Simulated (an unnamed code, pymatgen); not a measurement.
**What cell gives these lines?**

Radiation: Mo Kα (mean) X-rays, λ = 0.71073 Å. One phase. Its formula is Cu2Mo.

Calculated pattern (pymatgen): kinematic powder X-ray diffraction, neutral independent atoms without anomalous dispersion, Lorentz-polarisation factor of an unpolarised beam without monochromator, no thermal factor. Listed are lines of intensity 0.1 or more between 0° and 55°.

```tsv
2θ (°)	I
17.296	39.1
20.311	100.0
21.224	29.3
24.555	1.1
30.192	15.3
32.071	32.3
35.003	25.9
39.294	6.6
40.804	10.5
41.297	8.9
46.885	7.2
48.202	16.8
50.338	3.3
53.627	3.4
54.825	7.9
```

Q: What are the crystal system, the lattice parameters and the possible space groups?

Take 1/d² = (2 sin θ/λ)² for each line. The values are whole multiples N of one number, 0.022379 Å⁻², so the metric is cubic with N = h² + k² + l².

| 2θ (°) | 1/d² (Å⁻²) | N | hkl | a = d√N (Å) |
| --- | --- | --- | --- | --- |
| 17.296 | 0.17903 | 8 | 220 | 6.6846 |
| 20.311 | 0.24618 | 11 | 311 | 6.6845 |
| 21.224 | 0.26855 | 12 | 222 | 6.6846 |
| 24.555 | 0.35807 | 16 | 400 | 6.6846 |
| 30.192 | 0.53710 | 24 | 422 | 6.6846 |
| 32.071 | 0.60423 | 27 | 511, 333 | 6.6847 |
| 35.003 | 0.71615 | 32 | 440 | 6.6845 |
| 39.294 | 0.89518 | 40 | 620 | 6.6846 |
| 40.804 | 0.96232 | 43 | 533 | 6.6846 |
| 41.297 | 0.98469 | 44 | 622 | 6.6846 |
| 46.885 | 1.25326 | 56 | 642 | 6.6846 |
| 48.202 | 1.32041 | 59 | 731, 553 | 6.6845 |
| 50.338 | 1.43226 | 64 | 800 | 6.6847 |
| 53.627 | 1.61129 | 72 | 822, 660 | 6.6847 |
| 54.825 | 1.67845 | 75 | 751, 555 | 6.6846 |

Cell: a = 6.6846 Å; volume 298.7 Å³.

All indices obey h, k, l all odd or all even, so the lattice is face-centred (F). Further conditions: 0kl: k+l=4n (conditions on zones mark glide planes, those on rows screw axes). Absences alone leave Fd-3 and Fd-3m; intensities must choose among them.

In the model, 8 formula units of Cu2Mo fill the cell, 12.4 Å³ a site, density 9.92 g/cm³.

The pattern was computed from this structure, Cu₂Mo, Fd-3m (no. 227, origin choice 1):

```
site  atom    x    y    z
  8b    Mo  1/4  3/4  1/4
 16c    Cu  3/8  1/8  3/8
```

The structure is made up (other elements in a known structure type) and was relaxed with DFT (PBEsol) in that symmetry; it need not be stable.

What the underlying runs cost (Cu2Mo), all on 4 threads of Arm Neoverse V1, shared host:

| program | run | level | atoms | k-mesh | cutoff | wall time |
| --- | --- | --- | --- | --- | --- | --- |
| pymatgen | X-ray powder pattern | – | – | – | – | 1.6 s |
| unnamed code | cell relaxation | PBEsol, spin-polarised | 6 | 7×7×7 | 420 eV | 18 s |

[Logs are printed without paths, hosts, clocks, repeated set-up lines and the standing remarks that a program may print on its own settings, such as how far it seeks lower states.]

[A formula made up here can match a known compound.]
